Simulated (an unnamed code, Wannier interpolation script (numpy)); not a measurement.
## Spin Hall response of honeycomb sheet of Ge

How well does honeycomb sheet of Ge turn a charge current into a spin current?

Program: the unnamed code. Level of theory: PBE, plane waves, spinors with spin–orbit coupling; Wannier interpolation. Results are calculated unless marked as measured.

### Step 1. The starting structure

The cell holds 2 atoms: 2 Ge. Its edges and angles: a = 3.976 Å, b = 3.976 Å, c = 13.700 Å, α = 90.0°, β = 90.0°, γ = 120.0°. own sheet built from covalent radii, 13 A of vacuum; start for a relaxation. Vacuum lies along c.

 

### Step 2. Coarse relaxation

The built sheet is only a guess, so atoms and in-plane cell are relaxed first, cheaply: no spin–orbit coupling and a coarse mesh. The height of the cell is held.

Input file input.yaml:

```yaml
crystal:
  lattice:
    - [3.976179, 0.0, 0.0]
    - [-1.98809, 3.443472, 0.0]
    - [0.0, 0.0, 13.7]
  atoms:
    - { symbol: Ge, position: [0.33333333, 0.66666667, 0.52554745] }
    - { symbol: Ge, position: [0.66666667, 0.33333333, 0.47445255] }
kpoints:
  mp_grid: { grid: [5, 5, 1] }
scf:
  occupations: { method: fermi_dirac, width: 0.05 }
  max_iter: 100
hamiltonian:
  xc: pbe
relax:
  adjacent_minimum: "off"
  f_tol: 0.05
  max_steps: 40
  cell: { fix: [c, alpha, beta] }
```

The run is started by

```
> dft run input.yaml --threads 4 --pin off --max-ram 10240MiB --backend cpu --events-out ev --progress --plain --runs-dir out
```

Numbers of over 12 decimals in the logs are rounded to 6 here.

The program printed:

```text
Engine: dft, x86_64-unknown-linux-gnu
Pseudopotentials: kind: paw
Pseudopotential: Ge, paw, valence charge 14, recommended cutoff 420 eV (normal), Ge.paw
Functional definition: PBE
  parameter kappa = 0.804
  parameter beta = 0.066725
  exchange = pbe_x(kappa = kappa, mu = beta*pi^2/3)
  correlation = pbe_c(beta = beta)
Crystal: 2 atoms, lattice volume = 187.578 Å³
[...]
--- Relaxed structure (3 steps of the walk, 3 accepted, 1 SCFs on fresh bases) ---
  F+E_penalty+E_count = -8588.95330698 eV   max|allowed force component| = 1.251e-2 eV/Å   (the final SCF, on the basis selected at the relaxed cell)
  cell:  # Å, volume = 193.9649 Å³
    - [4.043300, 2.9354822737748066e-7, 0]
    - [-2.021650, 3.501601, 0]
    - [0, 0, 13.7]
  atoms:
    - { symbol: Ge, position: [0.333333, 0.666667, 0.524701] }
    - { symbol: Ge, position: [0.666667, 0.333333, 0.475299] }
[key lines of the parts left out:]
SCF converged after 7 iterations
Free energy (F): -8588.953307 eV
Fermi energy:    -1.481851 eV
P = ⅓ Tr σ = 0.0240 GPa (0.240 kbar)
```

Run time: 2.3 s. Hardware: 4 threads of AMD EPYC 9R14 (Zen 4), shared host; peak memory 0.48 GiB.

Relaxation path:

| step | energy less that of the first step (eV) | largest force component (eV/Å) | pressure (GPa) | volume (Å³) |
| --- | --- | --- | --- | --- |
| 1 | 0.0000 | 0.0080 | 0.59 | 187.58 |
| 2 | -0.0151 | 0.1101 | 0.16 | 192.90 |
| 3 | -0.0172 | 0.0126 | 0.02 | 193.96 |
| 4* | -0.0175 | 0.0125 | 0.02 | 193.96 |

Relaxation steps marked * repeat the geometry before them on a plane-wave basis chosen anew for their cell, so energy and pressure can jump there.

The run keeps the 12 symmetry operations that it works with, so distortions that break them were not tested.

```csv
cell as run,before,after,change
a (Å),3.976,4.043,+1.7 %
b (Å),3.976,4.043,+1.7 %
```

The atoms that moved most (Å, along periodic axes as changes of fractional coordinates times the final cell, across vacuum about the mean position):

```csv
atom,dx,dy,dz,length
Ge1,0.000,0.000,-0.012,0.012
Ge2,0.000,0.000,0.012,0.012
```

Final coordinates:

```xyz
2
Lattice="4.0433 0.0000 0.0000 -2.0217 3.5016 0.0000 0.0000 0.0000 13.7000" Properties=species:S:1:pos:R:3
Ge    0.0000    2.3344    7.1884
Ge    2.0217    1.1672    6.5116
```

### Step 3. Relaxation

A finer mesh and a tighter force limit carry the relaxation on; a new start also renews the basis for the changed cell.

Input file input.yaml:

```yaml
crystal:
  lattice:
    - [4.0433004221, 2.935e-07, 0.0]
    - [-2.0216504653, 3.5016007339, 0.0]
    - [0.0, 0.0, 13.7]
  atoms:
    - { symbol: Ge, position: [0.3333333333, 0.6666666667, 0.5247013878] }
    - { symbol: Ge, position: [0.6666666667, 0.3333333333, 0.4752986122] }
kpoints:
  mp_grid: { grid: [7, 7, 1] }
scf:
  occupations: { method: fermi_dirac, width: 0.05 }
  max_iter: 100
hamiltonian:
  xc: pbe
relax:
  adjacent_minimum: "off"
  f_tol: 0.01
  max_steps: 60
  cell: { fix: [c, alpha, beta] }
```

The program printed:

```text
[...]
Crystal: 2 atoms, lattice volume = 193.965 Å³
Basis set: ecut = 420 eV, 3813 PW (Γ), exchange–correlation on 60×60×192 points (8 copies of the dense FFT grid, shifted against one another)
Bands: 18, of which v1, the nominal top of the filled ones, is band 14 counted from 1 (13 counted from 0)
Symmetry: 12 space group operations
[...]
k-points: 8 of 49
[...]
-0.000000      -0.014120       0.000000
       -0.000000      -0.000000       0.004179
  P = ⅓ Tr σ = -0.0080 GPa (-0.080 kbar)
--- Relaxed structure (1 steps of the walk, 1 accepted, 1 SCFs on fresh bases) ---
[...]
cell:  # Å, volume = 193.9649 Å³
    - [4.043300, 2.9354130627137326e-7, 0.0]
    - [-2.021650, 3.501601, 0.0]
    - [0.0, 0.0, 13.7]
  atoms:
    - { symbol: Ge, position: [0.333333, 0.666667, 0.524701] }
    - { symbol: Ge, position: [0.666667, 0.333333, 0.475299] }
[key lines of the parts left out:]
SCF converged after 5 iterations
Free energy (F): -8589.006797 eV
Fermi energy:    -1.484680 eV
```

It took 0.76 s on 4 threads; peak memory 0.5 GiB; 2.2 s of CPU time.

Little changed from the start: no atom moved by 0.005 Å and no cell edge by 0.1 %.

### Step 4. The state with spin–orbit coupling

Without spin–orbit coupling the spin Hall conductivity of a non-magnetic crystal vanishes, so the run uses two-component states. It also sets the energy scale for the windows of the Wannier step. A path through the zone is solved too, as a test for the model.

input.yaml, the sections that differ from step 3:

```yaml
kpoints:
  mp_grid: { grid: [6, 6, 1] }
  band_path:
    path:
      - [0.0, 0.0, 0.0]
      - [0.5, 0.0, 0.0]
      - [0.3333333333, 0.3333333333, 0.0]
      - [0.0, 0.0, 0.0]
    npoints: 15
scf:
  occupations: { method: fermi_dirac, width: 0.05 }
  n_extra_bands: 10
  max_iter: 120
magnetization:
  noncollinear: true
  spin_orbit: true
output:
  write_bands: true
  eigenvalues: true
checkpoint:
  write: ck
# crystal, hamiltonian: as in step 3
# relax: removed
```

The program printed:

```text
[...]
non-collinear run that drives no moment, with spin-orbit: no starting moment large enough to seed its density (crystal.atoms[].spin), no starting occupations that ask for one, no magnetisation constraint and no magnetic field, so the semilocal B_xc is pinned to zero
Crystal: 2 atoms, lattice volume = 193.965 Å³
Basis set: ecut = 420 eV, 3813 PW (Γ)
Bands: 38, of which v1, the nominal top of the filled ones, is band 28 counted from 1 (27 counted from 0)
Symmetry: 12 space group operations + 12 with time reversal
[...]
k-points: 7 of 36
Projection manifold: j_resolved (fully-relativistic pseudo-atomic orbitals)
[...]
SCF iter   1: F=—  HF=-8589.312104 eV  |F-HF|=—  |Δ(HF+E_count)|=         —  Δρ=1.52e-2  dr2=5.35e-1  dr2_m=0.00e0 (ungated)  ethr=1.89e-3  |M|=0.00e0 ∫|m|=0.00e0 μB  |m|>n=0.0e0 m-floor=0.0e0 τ_xc=0.0e0  β_m=1.00  ⟨swp⟩=1.1  Hψ=905  notcnv=0
[...]
spin=Noncollinear: LDOS preconditioning applied to the charge; magnetization (m_x, m_y, m_z) channels mix plain (no charge-response kernel on spin).
SCF iter   2: F=—  HF=-8589.172344 eV  |F-HF|=—  |Δ(HF+E_count)|=   1.40e-1  Δρ=3.93e-3  dr2=2.57e-2  dr2_m=0.00e0 (ungated)  ethr=1.89e-3  |M|=0.00e0 ∫|m|=0.00e0 μB  |m|>n=0.0e0 m-floor=0.0e0 τ_xc=0.0e0  β_m=0.96  ⟨swp⟩=4.0  Hψ=296  notcnv=0  defer=10
[...]
SCF iter   8: F=-8589.177239 eV  HF=-8589.177239 eV  |F-HF|=2.10e-9  |Δ(HF+E_count)|=   1.22e-7  Δρ=6.69e-7  dr2=1.02e-9  dr2_m=0.00e0 (ungated)  ethr=3.57e-10  |M|=0.00e0 ∫|m|=0.00e0 μB  |m|>n=0.0e0 m-floor=0.0e0 τ_xc=0.0e0  ⟨swp⟩=12.1  Hψ=529  notcnv=0
SCF 1 converged in 8 iterations: F = -8589.177239 eV  dr2 = 1.02e-9
[...]
NSCF: frozen V_eff on 46 k-points
SCF converged after 8 iterations
Magnetization: |M| = 0.0000 μB,  M = (+0.0000, +0.0000, +0.0000) μB
Absolute magnetization: 0.0000 μB (∫|m|)
  site 0: m = (+0.0000, +0.0000, +0.0000) μB, |m| = 0.0000 μB  (R = 1.00 Å)
  site 1: m = (+0.0000, +0.0000, +0.0000) μB, |m| = 0.0000 μB  (R = 1.00 Å)
Free energy (F): -8589.177239 eV
[...]
Internal energy: -8589.169603 eV  (E = F + TS)
E sigma→0 (E₀):  -8589.173421 eV
Entropy (-TS):   -0.007635 eV (-3.818 meV/atom)
Fermi energy:    -1.480807 eV
[...]
--- Band table (eV; the first three rows and the last of 7) ---
  k-point 0: bands = [... 24 lower, -2.0652, -2.0652, -1.8683, -1.8683, -1.0200, -1.0200, 0.8388, 0.8388, ... 6 higher]
  k-point 1: bands = [... 24 lower, -3.5656, -3.5656, -2.4841, -2.4841, 0.4624, 0.4624, 0.9362, 0.9362, ... 6 higher]
  k-point 2: bands = [... 24 lower, -3.2798, -3.2798, -3.1961, -3.1961, -0.1401, -0.1401, 0.6149, 0.6149, ... 6 higher]
  k-point 6: bands = [... 24 lower, -5.2047, -5.2047, -1.4929, -1.4929, -1.4688, -1.4688, 2.9360, 2.9360, ... 6 higher]
```

The job ended after 6.4 s (4 threads; peak memory 0.86 GiB; 24 s of CPU time).

This step gave:

```
Fermi energy                      : -1.481 eV
gap, the smaller of mesh and path : 0.024 eV
```

The run, held to time reversal, converged; its Fermi energy lies at -1.48 eV on this program's zero.

### Step 5. Topological invariants

The run restarts from the converged density, follows the filled states over planes of the zone, and reads parities where the symmetry of the state allows it.

input.yaml, the sections that differ from step 4:

```yaml
kpoints:
  mp_grid: { grid: [6, 6, 1] }
checkpoint:
  read: ck
output:
  topological_invariants: true
# crystal, scf, hamiltonian, magnetization: as in step 4
```

The program printed:

```text
[...]
Crystal: 2 atoms, lattice volume = 193.965 Å³
Basis set: ecut = 420 eV, 3813 PW (Γ)
Bands: 38, of which v1, the nominal top of the filled ones, is band 28 counted from 1 (27 counted from 0)
[... 1 set-up line left out ...]
[...]
k-points: 7 of 36
[...]
--- Topological invariants of the lowest 28 bands, as many as the electrons (of this functional, at the state reached) ---
  two sampled axes: the sheet's index is ν = 1
  bands 28 and 29 are separated throughout the plane, as estimated from the states at the SCF's k-points
  smallest direct gap kept (no minimum is searched for): 0.0241 eV, known to 4.9e-4 eV, at k = (0.3333, 0.3333, 0.0000) in reciprocal vectors
  plane       ν
  k3 = 0      1
[key lines of the parts left out:]
Converged-ψ floor refinement (derivative, response, wavefunction or occupation consumer): ⟨swp⟩=5.1  Hψ=1135  notcnv=0
SCF converged after 2 iterations
Magnetization: |M| = 0.0000 μB,  M = (+0.0000, +0.0000, +0.0000) μB
Free energy (F): -8589.177239 eV
Fermi energy:    -1.480807 eV
```

It took 7.5 s on 4 threads; peak memory 0.99 GiB; 27 s of CPU time.

Planes of the zone:

```
normal   place  result
    b3  centre   ν = 1
```

Odd-parity filled bands at the time-reversal-invariant points:

```csv
k,odd bands
"(0.0, 0.0, 0.0)",12
"(0.0, 0.5, 0.0)",14
"(0.5, 0.0, 0.0)",14
"(0.5, 0.5, 0.0)",14
```

The Z₂ index is 1: the filled bands are those of a quantum spin Hall system, with protected edge states across the direct gap.

### Step 6. Wannier functions

Hall sums need up to millions of k-points, far too many to solve directly. Wannier functions carry the Hamiltonian from a coarse mesh to any point. States in the frozen window are kept exactly on the mesh, and the wide outer window gives the s and p orbitals states to project on.

Trial orbitals: Ge 4s and Ge 4p (16 spinor functions). The windows are counted from the Fermi energy of the run before: outer to 11.4 eV above it, frozen to 3.0 eV.

Changes to input.yaml since step 5:

```diff
@@ -22,2 +22,14 @@
 output:
-  topological_invariants: true
+  wannier:
+    kmesh: [4, 4, 1]
+    projections: [{ species: Ge, l: s, shell: 4 }, { species: Ge, l: p, shell: 4 }]
+    seedname: w
+    disentanglement:
+      window: [-12.89, 9.93]
+      frozen_window: [-12.89, 1.53]
+      conv_tol: 1.0e-07
+      mix: 0.5
+    minimise: true
+    conv_tol: 1.0e-05
+    max_iter: 1500
+    write_tb: true
```

The program printed:

```text
[...]
Crystal: 2 atoms, lattice volume = 193.965 Å³
Basis set: ecut = 420 eV, 3813 PW (Γ)
Bands: 38, of which v1, the nominal top of the filled ones, is band 28 counted from 1 (27 counted from 0)
[... 1 set-up line left out ...]
[...]
k-points: 7 of 36
Projection manifold: j_resolved (fully-relativistic pseudo-atomic orbitals)
[...]
SCF iter   2: F=-8589.177239 eV  HF=-8589.177239 eV  |F-HF|=1.64e-8  |Δ(HF+E_count)|=   5.34e-8  Δρ=2.28e-6  dr2=6.43e-9  dr2_m=0.00e0 (ungated)  ethr=8.51e-12  |M|=0.00e0 ∫|m|=0.00e0 μB  |m|>n=0.0e0 m-floor=0.0e0 τ_xc=0.0e0  ⟨swp⟩=9.4  Hψ=563  notcnv=0
SCF 1 converged in 2 iterations: F = -8589.177239 eV  dr2 = 6.43e-9
[...]
WARN: eigensolver did not converge in 7 slots of this pass, the one above among them; of largest residual over every band (k=0): 2 band(s) unlocked (lowest unlocked band 36, counted from 0; max residual 7.60e-3 eV among the unlocked bands, 7.60e-3 eV over every band); of lowest unlocked band (k=1): band 34
the Wannier pass solved 7 of the 16 points of its mesh, and has the states at the others by symmetry: states obtained by the crystal's operations at points that were solved too leave a residual of 6.98e-13 eV (read by the count's bands and the next), within 1.11e-5 eV
[...]
SCF converged after 2 iterations
Magnetization: |M| = 0.0000 μB,  M = (+0.0000, +0.0000, +0.0000) μB
Absolute magnetization: 0.0000 μB (∫|m|)
  site 0: m = (+0.0000, +0.0000, +0.0000) μB, |m| = 0.0000 μB  (R = 1.00 Å)
  site 1: m = (+0.0000, +0.0000, +0.0000) μB, |m| = 0.0000 μB  (R = 1.00 Å)
Free energy (F): -8589.177239 eV
[...]
Internal energy: -8589.169603 eV  (E = F + TS)
E sigma→0 (E₀):  -8589.173421 eV
Entropy (-TS):   -0.007635 eV (-3.818 meV/atom)
Fermi energy:    -1.480807 eV
[...]
--- Band table (eV; the first three rows and the last of 7) ---
  k-point 0: bands = [... 24 lower, -2.0652, -2.0652, -1.8683, -1.8683, -1.0201, -1.0201, 0.8388, 0.8388, ... 6 higher]
  k-point 1: bands = [... 24 lower, -3.5656, -3.5656, -2.4841, -2.4841, 0.4624, 0.4624, 0.9362, 0.9362, ... 6 higher]
  k-point 2: bands = [... 24 lower, -3.2798, -3.2798, -3.1961, -3.1961, -0.1401, -0.1401, 0.6149, 0.6149, ... 6 higher]
  k-point 6: bands = [... 24 lower, -5.2048, -5.2048, -1.4929, -1.4929, -1.4688, -1.4688, 2.9360, 2.9360, ... 6 higher]
Wannier search: line search 1 of at most 1500: gauge-dependent spread (as the search counts it) 10.6787079 Å², largest recent change 3.2e0 Å² and fall left 4.5e-2 Å² against conv_tol 1.0e-5 Å², 0 stops escaped
WARN: <dir> by an estimate from the overlaps, the levels of the selected subspace lie 0.023 eV from the frozen bands on average, midway between mesh points. Up to 0.02 eV counts as a good interpolation. More projections, another frozen window or a finer output.wannier.kmesh can bring them closer
```

The job ended after 10 s (4 threads; peak memory 0.9 GiB).

Numbers from this step:

```yaml
gauge_invariant_spread: 26.11 Å²
total_spread: 30.76 Å²
line_searches_of_the_spread: 26
subspace_iterations: 32
mean_miss_of_frozen_states_between_mesh_points: 0.02306 eV
```

The run warns that some states missed the solver's threshold; the test on the path below shows whether that reached the model.

### Step 7. Sums over the zone

Now the model is summed over the zone. Several meshes show the convergence; the finer ones use the symmetry of the state to skip equivalent points.

A script picks the subspace from the projections, lowers the spread by a short descent, and takes spin and orbital operators from the orthonormalised projections. Pairs of states closer than 0.02 eV are damped in the spin and orbital sums (the key broadening serves the optics alone). Meshes are rounded to multiples of the Wannier mesh, and the results are averaged over the point group, which imposes its zeros and equalities. The tops of the windows are set anew from the energies on the Wannier mesh. The cell holds 13.7 Å along the normal, vacuum included. Logs give S/cm of that cell; tables and results give the sheet's conductance, and components with a current or field along the normal have no meaning.

Input file berry.in:

```
seed = w
model = projections
fermi_energy = -1.48082
temperature = 100
threads = 4
meshes = 48 48 1  100 100 1  148 148 1
reduce_mesh = true
outer_window = -12.89 9.47
frozen_window = -12.89 1.53
subspace_iterations = 15
spread_steps = 150
start = atomic
broadening = 0.1
bands_file = bands.tsv
path = 0 0 0  0.5 0 0  0.33333333 0.33333333 0  0 0 0
check_window = 1.51
```

The run is started by

```
> python berry.py berry.in
```

The program printed:

```text
Wannier interpolation of Berry-phase quantities

 bands 60, functions 16, k-points 16 (4 4 1), neighbours 8
 states in the outer window: 32 to 38; frozen: 10 to 12
 subspace: Omega_I = 27.2306 A^2 after 15 iterations; least singular value of the projections 3.65e-01; spread descent 41 steps; share on the trial orbitals 0.9780
 total spread 34.6569 A^2
   n      centre (A)                     spread (A^2)
   1    0.0000    2.3811    6.6216     1.9695
   2    0.0000    2.3811    6.6216     1.9695
   3    2.0216    1.1205    7.0784     1.9695
   4    2.0216    1.1205    7.0784     1.9695
   5    0.0000    2.8393    7.7130     1.9653
   6    0.0000    2.8393    7.7130     1.9653
[...]
sums are averaged over 24 operations of the point group (12 with time reversal)

 bands on the path within 1.51 eV of the Fermi level: miss against the run's own, r.m.s. 76.5 meV, largest 247 meV (314 levels)
 model ready after 0 s

 anomalous Hall conductivity at the Fermi level (S/cm)
   mesh            T = 0: yz          zx          xy    |  T: yz          zx          xy       seconds   points summed
   48   48    1          0.0         0.0         0.0  |         0.0         0.0         0.0       0.3      2304
  100  100    1          0.0         0.0         0.0  |         0.0         0.0         0.0       0.2      1040
  148  148    1          0.0         0.0         0.0  |         0.0         0.0         0.0       0.2      2128
 mesh 48 48 1: spin Hall z:xy x:yz y:zx      47.0       0.7       1.4; orbital    -378.9     304.6     190.3; Nernst   0.000   0.000   0.000
 mesh 100 100 1: spin Hall z:xy x:yz y:zx      23.3       0.7       1.2; orbital    -384.3     298.7     181.0; Nernst   0.000   0.000   0.000
 mesh 148 148 1: spin Hall z:xy x:yz y:zx      23.0       0.7       1.2; orbital    -384.3     298.7     180.9; Nernst   0.000   0.000   0.000
 largest part removed by the averaging on the shifted mesh 48 48 1 (noise of model and mesh): ahc 0, shc 2, ohc 54

 at the Fermi level, T = 100 K: states below 8.000, density of states 0.003 /eV a cell
[...]
plasma energies xx yy zz (eV):    0.140    0.140    0.000
[...]
spin Hall conductivity ((hbar/e) S/cm); rows current, columns field
   x         0.5        0.0        0.0
             0.0       -0.5        0.7
             0.0       -1.2        0.0
   y         0.0       -0.5       -0.7
            -0.5        0.0        0.0
             1.2        0.0        0.0
   z         0.0       23.0        0.0
           -23.0        0.0        0.0
             0.0        0.0        0.0
 orbital (atom-centred) Hall conductivity ((hbar/e) S/cm); rows current, columns field
   x       324.0        0.0        0.0
             0.0     -324.0      298.7
             0.0     -180.9        0.0
   y         0.0     -324.0     -298.7
          -324.0        0.0        0.0
           180.9        0.0        0.0
   z         0.0     -384.3        0.0
           384.3        0.0        0.0
             0.0        0.0        0.0
[...]
done after 1 s
```

Wall time 1.4 s (4 threads); peak memory 0.09 GiB; 2.9 s of CPU time.

The model misses the run's bands near the Fermi energy by more than 50 meV r.m.s. or 400 meV, so its sums are not taken as properties.

Read from the output:

```yaml
least_singular_value_of_the_projections: 0.3652
miss_along_the_path_near_the_fermi_energy_r_m_s: 0.07651 eV
miss_along_the_path_near_the_fermi_energy_largest: 0.2470 eV
```

### Step 8. What came out

* Hall conductivities: none obtained

**Reading.** No Hall value is taken from this chain: the model missed its limits, as told above.

[Logs and program files are shortened in this print: banners, set-up blocks, solver, clock and traceback lines can be left out without a mark of their own.]

[Logs are printed without paths, hosts, clocks, repeated set-up lines and the standing remarks that a program may print on its own settings, such as how far it seeks lower states.]

[Hosts, paths, dates, database ids (printed as entryN), source tags and the programs' standing remarks are cut or masked in the printed files.]

[Where a cell is said to come from a database of computed structures, the database is the Materials Project.]

[Lattice constants of own cells that a recipe calls measured were typed without a cited source.]
